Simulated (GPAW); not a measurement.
## ZrGe2P4 monolayer: dipole along the normal against field, fitted and tested on a withheld row

System: ZrGe2P4 monolayer, 4 P, 2 Ge and 1 Zr in the cell. Cell as run: a = 3.736, b = 3.736, c = 27.749 Å, angles 90.0, 90.0, 120.0°, 7 atoms. From the study “ZrGe2P4 monolayer in an electric field”.

Method: GPAW, PAW setups; layer in a repeated cell with vacuum, relaxation of atoms and in-plane cell; induced dipole against applied field (GPAW 26.7.0). Settings shared by all rows: cutoff 400 eV. The layer's cell and atoms come from the relaxation; spin-orbit coupling and temperature are left out.

Results; the value marked ? is withheld:

| field (V/Å) | dipole along the normal (e·Å) |
| --- | --- |
| -0.2 | -0.1567 |
| -0.1 | -0.0784 |
| -0.05 | -0.0392 |
| 0 | 0.0008 |
| 0.05 | ? |
| 0.1 | 0.0784 |
| 0.2 | 0.1567 |
| 0.3 | 0.2351 |

**Question.** What dipole along the normal should the row at field = 0.05 V/Å hold? Fit a suitable law to the other rows.

**Law.** In a weak field the induced dipole is proportional to the field, so the points should lie on a straight line whose intercept is the permanent dipole. In symbols, p = c0 + c1 F, with dipole along the normal in e·Å.

**Fit.** Least squares on 7 rows: the means are 0.0357143 for F and 0.0281 for the value; the sums about the means are Sxx = 0.183571 and Sxy = 0.143825. So c1 = Sxy/Sxx = 0.783482 and c0 = 0.0281 − c1 × 0.0357143 = 1.1848e-4.

| field (V/Å) | computed | fit | computed − fit |
| --- | --- | --- | --- |
| -0.2 | -0.1567 | -0.15658 | -0.00012 |
| -0.1 | -0.0784 | -0.07823 | -0.00017 |
| -0.05 | -0.0392 | -0.03906 | -0.00014 |
| 0 | 0.0008 | 0.00012 | 0.00068 |
| 0.1 | 0.0784 | 0.07847 | -0.00007 |
| 0.2 | 0.1567 | 0.15681 | -0.00011 |
| 0.3 | 0.2351 | 0.23516 | -0.00006 |

The slope, 0.783 e Å²/V, is the response of the cell; times 14.40 eV Å it is a polarisability volume α of 11.3 Å³. Over the cell's area of 12.09 Å², 4πα/A = 11.7 Å, which in a slab model is d (1 − 1/ε).

**Prediction.** At field = 0.05 V/Å the law predicts 0.03929 e·Å. The computed value is 0.0392 e·Å, 0.00009 below the prediction. The row lies between fitted rows, so this is an interpolation. The miss is smaller than the rms residual of the fit, 0.00028.

Measured cost of this study's runs, whether or not they are used above (GPAW, whole script, PBE, ZrGe2P4, 7 atoms, k-mesh 9×9, cutoff 400 eV): 8 runs, 30 s to 2.1 min each, on 1 thread of AMD EPYC 9R45 (Zen 5), shared host.

[Hosts, paths, dates, database ids (printed as entryN), source tags and the programs' standing remarks are cut or masked in the printed files.]
